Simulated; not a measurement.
## Effective band structure of MgMnBr4 (Mg on 50 % of the Mn sites, one arrangement)

Wanted: the spectral function A(k,E) of MgMnBr4 (Mg on 50 % of the Mn sites, one arrangement) along the parent's path.

Calculated with an electronic-structure code; DFT, PBEsol, plane-wave PAW, default files, scalar-relativistic.

Most raw output is cut from this account.

The structure was built from a prototype and need not be the compound's stable phase.

In doubt: warnings of the run leave room for a lower electronic state, so energies may not be the lowest and differences between runs may mislead.

**1. Set-up**

Symmetry: C2/m, No. 12, monoclinic system. The conventional cell has a = 14.109 Å, b = 3.814 Å, c = 6.606 Å, α = 90.00°, β = 117.92°, γ = 90.00°. Nearest to Br lie 1 Mg at 2.70 Å and 2 Mn at 2.70 Å. Nearest to Br lie 1 Mn at 2.70 Å and 2 Mg at 2.70 Å. Mg has 6 Br at 2.70 Å nearest. Mn has 6 Br at 2.70 Å nearest. It derives from MnBr2. How the cell was made: substitutional alloy; site: Mn; solute: Mg; fraction 0.5; sites picked by the rule 'layered', which a small cell need not show; lattice typed at the start. Farther neighbours and most contacts between anions are not listed.

**2. Relaxation**

Atoms near a foreign or missing neighbour move off the ideal sites, so they are relaxed first.

The input, input.yaml:

```yaml
crystal:
  lattice:
    - [-1.906875, 3.3028043837, -6.23375]
    - [-1.906875, 3.3028043837, 6.23375]
    - [7.6275, 0.0, 0.0]
  atoms:
    - { symbol: Br, position: [0.7916666666, 0.5416666666, 0.3333333334] }
    - { symbol: Br, position: [0.2916666666, 0.0416666666, 0.3333333334] }
    - { symbol: Br, position: [0.7916666666, 0.5416666666, 0.8333333333] }
    - { symbol: Br, position: [0.2916666666, 0.0416666666, 0.8333333333] }
    - { symbol: Br, position: [0.2083333333, 0.4583333334, 0.1666666666] }
    - { symbol: Br, position: [0.7083333333, 0.9583333334, 0.1666666666] }
    - { symbol: Br, position: [0.2083333333, 0.4583333334, 0.6666666666] }
    - { symbol: Br, position: [0.7083333333, 0.9583333334, 0.6666666666] }
    - { symbol: Mg, position: [0.0, 0.0, 0.0] }
    - { symbol: Mn, position: [0.5, 0.5, 0.0], spin: 4.0 }
    - { symbol: Mn, position: [0.0, 0.0, 0.5], spin: 4.0 }
    - { symbol: Mg, position: [0.5, 0.5, 0.5] }
magnetization:
  spin_polarized: true
kpoints:
  mp_grid: { grid: [4, 4, 4] }
scf:
  occupations: { method: fermi_dirac, width: 0.02 }
  n_extra_bands: 11
hamiltonian:
  xc: pbesol
  pseudopotentials: { kind: paw }
output:
  forces: true
relax:
  f_tol: 0.04
  max_steps: 40
```

The run is started by

```
$ dft run input.yaml --threads 4 --pin off --max-ram 12288MiB --backend cpu --events-out ev --progress --plain --runs-dir out
```

The job ended after 60 s (4 threads of Arm Neoverse V2, shared host; peak memory 1.5 GiB; 3.9 min of CPU time).

The steps of the relaxation:

```tsv
step	energy less that of the first step (eV)	largest force component (eV/Å)
1	0.0000	0.4165
2	0.0199	0.4850
3	-0.1099	0.0090
```

Relaxation step 2 was tried and not accepted.

The run keeps the 4 symmetry operations that it works with, so distortions that break them were not tested.

The atoms that moved most (Å):

```tsv
atom	dx	dy	dz	length
Br7	0.008	-0.005	-0.068	0.068
Br6	0.008	-0.005	-0.068	0.068
Br1	-0.008	0.005	0.068	0.068
Br4	-0.008	0.005	0.068	0.068
Br5	-0.006	0.004	-0.065	0.066
Br8	-0.006	0.004	-0.065	0.066
Br3	0.006	-0.004	0.065	0.066
Br2	0.006	-0.004	0.065	0.066
```

This step gave:

```yaml
free_energy: -33466.5952 eV
fermi_energy: 5.392 eV
gap_by_band_count: 1.555 eV
magnetization: 10 μB
absolute_magnetization: 10.01 μB
symmetry_operations: 4
```

The relaxation ends 9.2 meV an atom lower, with a largest force component of 0.0090 eV/Å.

**3. Unfolding onto the small cell**

The supercell folds the bands of 4 small cells together. Projecting each state on the small cell's wave vectors undoes that and gives the initial-state part of what angle-resolved photoemission maps, without matrix elements.

The input, input.yaml:

```yaml
crystal:
  lattice:
    - [-1.906875, 3.3028043837, -6.23375]
    - [-1.906875, 3.3028043837, 6.23375]
    - [7.6275, 0.0, 0.0]
  atoms:
    - { symbol: Br, position: [0.7869602703, 0.5477982739, 0.3326209643] }
    - { symbol: Br, position: [0.2858741271, 0.0463419437, 0.3338924875] }
    - { symbol: Br, position: [0.7858741271, 0.5463419437, 0.8338924875] }
    - { symbol: Br, position: [0.2869602703, 0.0477982739, 0.8326209643] }
    - { symbol: Br, position: [0.2141258729, 0.4536580563, 0.1661075125] }
    - { symbol: Br, position: [0.7130397297, 0.9522017261, 0.1673790357] }
    - { symbol: Br, position: [0.2130397297, 0.4522017261, 0.6673790357] }
    - { symbol: Br, position: [0.7141258729, 0.9536580563, 0.6661075125] }
    - { symbol: Mg, position: [0.0, 0.0, 0.0] }
    - { symbol: Mn, position: [0.5, 0.5, 0.0], spin: 4.0 }
    - { symbol: Mn, position: [0.0, 0.0, 0.5], spin: 4.0 }
    - { symbol: Mg, position: [0.5, 0.5, 0.5] }
magnetization:
  spin_polarized: true
kpoints:
  mp_grid: { grid: [4, 4, 4] }
scf:
  occupations: { method: fermi_dirac, width: 0.02 }
  n_extra_bands: 17
hamiltonian:
  xc: pbesol
  pseudopotentials: { kind: paw }
output:
  forces: true
  stress: true
  efg: { contact_densities: true }
  dos:
    projected: true
    de: 0.05
    e_range: [-30, 12]
    method: { smearing: { sigma: 0.1, scheme: gaussian } }
  eigenstates:
    kpoints:
      - [0.0, 0.0, 0.0]
      - [0.0, 0.0, 0.1]
      - [0.0, 0.0, 0.2]
      - [0.0, 0.0, 0.3]
      - [0.0, 0.0, 0.4]
      - [0.0, 0.0, 0.5]
      # [... 36 more points ...]
      - [-0.2222225, -0.2222225, -0.27777833]
      - [-0.166667, -0.166667, -0.333334]
    e_range: [-12.0, 8.0]
    unfold: { supercell_matrix: [[0, 1, -1], [0, 1, 1], [2, 0, 0]] }
  write_density: true
  write_potential: true
  elf: true
  volumetric_format: npy
```

Elapsed: 67 s, on 4 threads; peak memory 1.6 GiB; 4.4 min of CPU time.

This step gave:

```yaml
pressure: 0.2330 GPa
gap_on_the_k_mesh: 1.555 eV
zero_of_energy: valence-band maximum
share_of_occupied_states_in_no_projected_shell: 0.0094 of the occupied states in the window
```

A(k,E), total, spin up over k along the path and E. Zero: valence-band maximum.

Ten even steps from '_' (0.0 eV⁻¹) to '@' (4.6 eV⁻¹), each cell a mean:
```
__..::::::..____::::__..::....::__________::::::--====--..__
__________..::--::________::--..____________::________..::==
__..::::::::::..________..::__..________..--..::::::::..::::
::......::::::::::......____......::--==--....::::....::____
__..__________________________........____________..________
..______________________________..__________________________
____________________________________________________________
____________________________________________________________
::::......::::....______......::::::::::::..................
..........______....::............________........______..__
@@%%**++==----::------::::==**%%@@@@##****++==--------------
----==========--::--::--====--==----++++++********##++==----
....------==++****++++==------::......::::::----------++==--
....::--====------====++++==::......::--======::........==++
::::::::::::::::::::::::::::::::::::::______..::==----==----
__________________________________________________....______
____________________________________________________________
____________________________________________________________
____________________________________________________________
____________________________________________________________
____________________________________________________________
____________________________________________________________
```
Columns: k along the path (Å⁻¹) from 0 to 4.60 (not evenly spaced); rows upwards: E (eV) from -10.9 to 7.05.

A(k,E), total, spin dn over k along the path and E. Zero: valence-band maximum.

Values in eV⁻¹, 12 rows by 16 columns, each cell a mean:
```
0.19 0.75 0.78 0.74 1.02 0.35 0.76 1.19 0.38 0.16 0.18 0.73 0.64 0.70 0.76 1.61
0.66 0.75 0.96 1.07 0.63 0.57 0.41 0.54 0.69 0.84 1.23 0.81 0.84 1.16 1.00 0.30
1.27 0.69 0.68 0.67 0.61 0.53 0.61 0.66 1.10 1.14 0.69 0.51 0.52 0.70 0.64 0.67
1.11 1.09 1.00 1.02 1.02 1.06 1.11 1.07 1.09 1.09 1.08 1.15 1.10 1.01 1.00 1.01
0.07 0.05 0.05 0.04 0.04 0.04 0.04 0.05 0.07 0.07 0.06 0.05 0.05 0.05 0.04 0.04
1.97 1.22 0.76 0.26 0.11 0.07 0.24 0.99 1.78 1.99 1.64 0.90 0.37 0.20 0.33 0.40
1.23 1.74 1.81 2.25 2.37 1.97 2.04 1.80 1.46 1.20 1.62 2.15 2.17 2.28 2.25 1.46
0.57 0.76 1.32 1.06 1.34 1.87 1.67 1.04 0.61 0.63 0.73 0.86 1.32 1.05 1.16 1.91
0.10 0.05 0.05 0.18 0.10 0.05 0.05 0.04 0.09 0.07 0.02 0.03 0.05 0.26 0.18 0.06
0.01 0.01 0.01 0.01 0.01 0.01 0.01 0.01 0.01 0.01 0.01 0.01 0.01 0.01 0.01 0.01
0.01 0.01 0.01 0.01 0.01 0.01 0.01 0.01 0.01 0.01 0.00 0.01 0.01 0.01 0.01 0.01
0.00 0.00 0.00 0.00 0.00 0.00 0.00 0.00 0.00 0.00 0.00 0.00 0.00 0.00 0.00 0.00
```
Columns: k along the path (Å⁻¹) from 0 to 4.60 (not evenly spaced); rows upwards: E (eV) from -10.9 to 7.05.

Peaks of A(k,E) at the labelled points: for each region the eleven nearest the zero at most, each over 6 % of that point's highest, and the highest may be left out; weight and spread sum the levels within three half widths or 0.3 eV, so near peaks share levels. Peaks of the spectral function, the first 40 of 66 rows:

```tsv
point	weight on	E (eV)	A (1/eV)	weight near the peak	rms spread of levels (eV)
Γ	total	-3.63	3.671	1.007	0.029
Γ	total	-2.51	4.54	2.276	0.148
Γ	total	-2.31	3.952	2.377	0.186
Γ	total	-2.25	3.906	2.963	0.205
Γ	total	-2.01	5.612	1.664	0.1
Γ	total	-1.47	15.92	6.95	0.109
Γ	total	-0.11	3.65	1.102	0.04
Γ	total	1.57	1.959	0.442	0
Γ	total	2.05	4.314	1.094	0.018
Γ	total	2.89	6.506	2.037	0.055
Γ	total	3.21	4.176	1.455	0.133
M	total	-2.77	8.393	4.046	0.173
M	total	-2.51	5.44	3.926	0.147
M	total	-2.19	3.057	2.472	0.204
M	total	-1.97	5.333	2.064	0.166
M	total	-1.67	3.219	1.678	0.169
M	total	-1.59	3.092	1.009	0.059
M	total	-0.29	2.222	1.015	0.104
M	total	-0.09	2.457	1.015	0.104
M	total	1.75	3.21	1.013	0.044
M	total	2.25	2.19	0.501	0
M	total	2.97	3.058	1	0.047
K	total	-3.07	8.8	2.861	0.071
K	total	-2.63	6.773	2.556	0.101
K	total	-2.45	4.659	2.865	0.154
K	total	-2.25	2.218	1.19	0.126
K	total	-1.91	2.78	1.539	0.156
K	total	-1.69	3.489	1.397	0.113
K	total	-0.57	2.285	0.892	0.078
K	total	-0.43	2.163	0.892	0.078
K	total	1.99	3.378	1.461	0.104
K	total	2.19	2.703	1.461	0.104
K	total	2.69	3.667	0.973	0.024
A	total	-3.99	4.33	0.988	0.012
A	total	-3.61	4.389	1.017	0.003
A	total	-2.65	8.057	3.292	0.114
A	total	-2.37	4.708	3.25	0.176
A	total	-2.15	3.748	2.661	0.192
A	total	-1.95	5.209	2.136	0.156
A	total	-1.57	13.88	4.974	0.072
```

Edge weights, by row:

```tsv
state (among the solved points)	E (eV)	k1	k2	k3	weight
valence top	-0.009	0	0	0.5	0.523
valence top	-0.009	0.5	0.5	0	0.477
conduction bottom	1.555	0.5	0.5	0	0.568
conduction bottom	1.555	0	0	0.5	0.432
```

The DOS has structure finer than the step of the table below, so its rows give means over 1 eV, whole bins alone (the curve runs from -17.1 to 6.45 eV). Peaks (eV: height): total -14.6: 37.5, -4.4: 15.7, -2.0: 22.1, 2.0: 13.7; Br 4p -4.4: 13.1, -2.5: 17.0, -0.2: 4.72; Mn 3d -3.6: 4.68, -1.7: 6.27, 2.0: 12.7, 2.8: 8.53; Mg 3s -15.1: 0.645, -4.6: 1.19, 4.8: 2.61; Mn 4s -15.1: 0.684, -4.8: 0.857, 4.5: 1.51, 5.6: 1.26.

* holds the states left over by the projection beside any projected weight of its own, shared among the starred shells. Table of DOS by E, zero at the valence-band maximum; means over each step; 7 of 8 lines; values in states/eV/cell:

```tsv
E (eV)	total	Br 4p	Mn 3d	Mg 3s	Mn 4s	Br 4s	Mn 4p*
-16	0.00161	0	0	2.2e-4	2.2e-4	0.00118	0
-15	11.0	0.0732	0.0586	0.388	0.372	10.1	0.00281
-14	5.01	0.0173	0.0539	0.0180	0.0193	4.89	9.5e-4
-13	0	0	0	0	0	0	0
-12	0	0	0	0	0	0	0
-11	0	0	0	0	0	0	0
-10	0	0	0	0	0	0	0
-9	0	0	0	0	0	0	0
-8	0	0	0	0	0	0	0
-7	0	0	0	0	0	0	0
-6	1.6e-4	1.2e-4	0	7.1e-6	2.3e-5	0	0
-5	5.90	4.51	0.271	0.485	0.441	0.150	0.0210
-4	12.3	9.78	1.75	0.205	0.245	0.179	0.0985
-3	14.8	12.4	1.97	0.0584	0.0446	0.0582	0.130
-2	19.4	14.6	4.49	0.0421	0.0265	0.0435	0.0978
-1	2.21	1.44	0.733	0.00131	9.9e-4	0.00945	0.00999
0	3.40	1.84	1.51	8.5e-4	0.00194	0.0243	0.0137
1	0.0665	9.9e-4	0.0599	9.5e-5	0.00111	2.9e-4	0.00204
2	6.05	0.213	5.56	0.0426	0.0134	0.00934	0.106
3	3.94	0.591	3.14	0.0198	0.0208	0.0547	0.0575
4	2.52	0.482	0.0196	0.737	0.564	0.144	0.285
5	6.70	0.955	0.0435	1.41	1.02	0.218	1.53
```

Sums over each group's atoms; a table of it gives point samples, which can step over narrow peaks. Table of DOS of the group by E, zero at the valence-band maximum; values in states/eV:

```tsv
E (eV)	Br2: Br 4p	Br1: Br 4p	Mn10: Mn 3d	Mg9: Mg 3s	Mn10: Mn 4s	Br1: Br 4s	Br2: Br 4s
-16	0	0	0	0	0	0	0
-15	0.0302	0.0302	0.00513	0.641	0.654	3.11	2.80
-14	0	0	0	0	0	4.5e-5	6.6e-5
-13	0	0	0	0	0	0	0
-12	0	0	0	0	0	0	0
-11	0	0	0	0	0	0	0
-10	0	0	0	0	0	0	0
-9	0	0	0	0	0	0	0
-8	0	0	0	0	0	0	0
-7	0	0	0	0	0	0	0
-6	0	0	0	0	0	0	0
-5	1.96	2.16	0.319	0.473	0.513	0.0516	0.0475
-4	4.24	4.85	0.982	0.0867	0.149	0.0609	0.0478
-3	7.55	6.32	1.71	0.0804	0.0653	0.0405	0.0207
-2	8.51	7.32	4.42	0.0460	0.0380	0.0228	0.0255
-1	0.00207	0.00561	0.00859	0	2.1e-5	2.2e-4	4.4e-5
0	0.682	1.23	1.42	6.8e-4	0.00114	0.00824	0.00818
1	0	0	0	0	0	0	0
2	0.212	0.239	11.4	0.0946	0.00557	0.00573	0.0108
3	0.286	0.527	4.06	0.0159	0.0156	0.0449	0.0231
4	0.167	0.175	0.0165	0.567	0.412	0.0605	0.0763
5	0.626	0.493	0.0410	1.90	0.950	0.0887	0.102
6	0.148	0.216	0.0429	0.106	0.760	0.0403	0.0280
```

This run's widths, added to any smearing of the DOS itself: Gaussian 0.6 eV, Lorentzian 0.2 eV plus 0.08 an eV of depth. Intensity against binding energy, zero at the valence-band maximum; values in % of the maximum within 13 eV:

```tsv
binding energy (eV)	21.2 eV	60 eV	1486.7 eV	5414.7 eV
-1	2.02	2.57	2.19	2.33
0	16.8	35.4	17.3	16.1
1	20.8	29.0	21.1	20.5
2	95.6	97.9	95.7	94.3
3	83.4	57.8	83.7	85.0
4	62.5	41.8	64.5	67.5
5	31.8	14.3	34.2	37.7
6	5.28	3.00	6.01	6.99
7	2.04	1.40	2.72	3.61
8	1.14	0.929	1.98	3.06
9	0.741	0.751	1.87	3.33
10	0.523	0.728	2.18	4.29
11	0.391	0.864	3.06	6.47
12	-	1.32	5.32	11.7
13	-	2.92	12.7	28.6
14	-	9.84	44.0	100
15	-	12.0	54.3	123
16	-	3.78	16.9	38.2
17	-	1.43	6.24	14.0
```

Maxima picked by a test of local sharpness, so broad peaks and shoulders can be missing; peaks within 0.45 eV of a curve's cut are left out. Valence peaks, by row:

```tsv
photon energy (eV)	binding energy (eV)	height (% of the maximum within 13 eV)	main shell	its share (%)
21.2	2.28	100	Br 4p	94.6
21.2	0.2799	21.88	Br 4p	84.85
60	14.58	14.26	Br 4s	89.01
60	1.88	100	Mn 3d	88.69
60	0.2799	47.3	Mn 3d	94.57
1487	14.58	64.31	Br 4s	98.34
1487	4.13	64.75	Br 4p	91.33
1487	2.28	100	Br 4p	92.96
1487	0.2799	22.51	Br 4p	81.05
5415	14.58	146.3	Br 4s	99.11
5415	4.23	68.8	Br 4p	88.96
5415	2.33	100	Br 4p	96.93
5415	0.2799	20.84	Br 4p	91.18
```

The intensity has structure finer than the step of the table below, so its rows give means over 1 eV, whole bins alone (the curve runs from -17.1 to 1.45 eV). Peaks (eV: height): Br K-beta valence -2.7: 100.0; Br K-beta valence, E along x -2.8: 99.9; Br K-beta valence, E along y -2.8: 99.8; Br K-beta valence, E along z -2.5: 101; Br L3-N1 -14.6: 99.8.

Shapes are the site's partial DOS without matrix elements, which overweights lines from ligand s bands. Intensity against emission energy less the core level's binding energy, zero at the valence-band maximum; means over each step; values in % of the unpolarised maximum:

```tsv
emission energy less the core level's binding energy (eV)	Br K-beta valence	Br K-beta valence, E along x	Br K-beta valence, E along y	Br K-beta valence, E along z	Br L3-N1	Mg L2,3	Mn L-alpha
-16	1.76	1.72	1.72	1.84	44.2	10.3	0.400
-15	2.10	2.05	2.05	2.21	87.7	27.6	1.01
-14	2.45	2.41	2.41	2.54	78.9	13.2	1.02
-13	2.87	2.85	2.85	2.90	36.1	3.66	0.474
-12	3.48	3.48	3.48	3.46	17.0	1.66	0.360
-11	4.38	4.41	4.41	4.32	9.49	1.02	0.377
-10	5.73	5.79	5.79	5.61	6.01	0.785	0.454
-9	7.86	7.97	7.97	7.65	4.17	0.750	0.598
-8	11.5	11.7	11.7	11.1	3.12	0.921	0.859
-7	18.3	18.6	18.6	17.5	2.56	1.59	1.40
-6	32.0	32.8	32.8	30.5	2.55	5.55	2.99
-5	56.4	57.6	57.7	53.9	3.76	61.2	11.2
-4	82.0	83.6	83.6	78.8	3.91	38.9	36.7
-3	97.5	98.1	98.0	96.4	2.62	11.8	53.9
-2	91.0	88.7	88.7	95.7	1.86	7.54	86.5
-1	61.4	58.7	58.8	66.5	1.33	1.31	38.4
0	36.0	34.8	34.8	38.5	1.10	0.605	33.5
```

Spin density in the ac plane at fractional y = 0.000, with atoms of Mg and Mn within 0.2 Å of it.

Ten even steps from '_' (0.0 e/Å³) to '@' (7.2 e/Å³), each cell a mean:
```
________________________________________
________________________________________
________________________________________
________________________________________
________________________________________
________________________________________
________________________________________
________________________________________
--::__________________________________..
@@--________________________________..**
**::________________________________..++
..____________________________________..
________________________________________
________________________________________
________________________________________
________________________________________
________________________________________
________________________________________
________________________________________
________________________________________
```
Columns run along a (7.3 Å), rows up along c (7.6 Å). Atoms in or near the plane, at fractional coordinates: Mg at (0.00, 0.00), Mn at (0.00, 0.50).

Valence density in the ac plane at fractional y = 0.000, with atoms of Mg and Mn within 0.2 Å of it. It is the smooth field of the valence electrons, not physical close to the nuclei.

Values in e/Å³, 11 rows by 16 columns, each cell a mean:
```
 7  1  0  0  1  1  0  0  0  0  0  0  0  0  0  6
 0  0  1  1  1  1  1  0  0  0  0  0  0  0  0  0
 0  0  1  1  1  1  0  0  0  0  1  1  1  1  0  0
 0  0  0  1  0  0  0  0  0  0  1  1  1  1  0  0
 6  2  0  0  0  0  0  0  0  0  1  1  1  0  0  3
18  4  0  0  0  0  0  0  0  0  0  0  0  0  2 13
 2  0  0  1  1  1  0  0  0  0  0  0  0  0  1  2
 0  0  1  1  1  1  1  0  0  0  0  1  1  1  0  0
 0  0  1  1  1  1  0  0  0  0  1  1  1  1  0  0
 0  0  0  0  0  0  0  0  0  0  1  1  1  1  0  0
16  3  0  0  0  0  0  0  0  0  0  0  0  0  0  8
```
Columns run along a (7.3 Å), rows up along c (7.6 Å). Atoms in or near the plane, at fractional coordinates: Mg at (0.00, 0.00), Mn at (0.00, 0.50).

(Part 1 of 2 ends here.)

[Logs are printed without paths, hosts, clocks, repeated set-up lines and the standing remarks that a program may print on its own settings, such as how far it seeks lower states.]

[Hosts, paths, dates, database ids (printed as entryN), source tags and the programs' standing remarks are cut or masked in the printed files.]

[Maps of the electrostatic potential energy from the program leave out the sawtooth potential of an applied field or a dipole correction, so their vacuum need not be flat; work functions include it.]
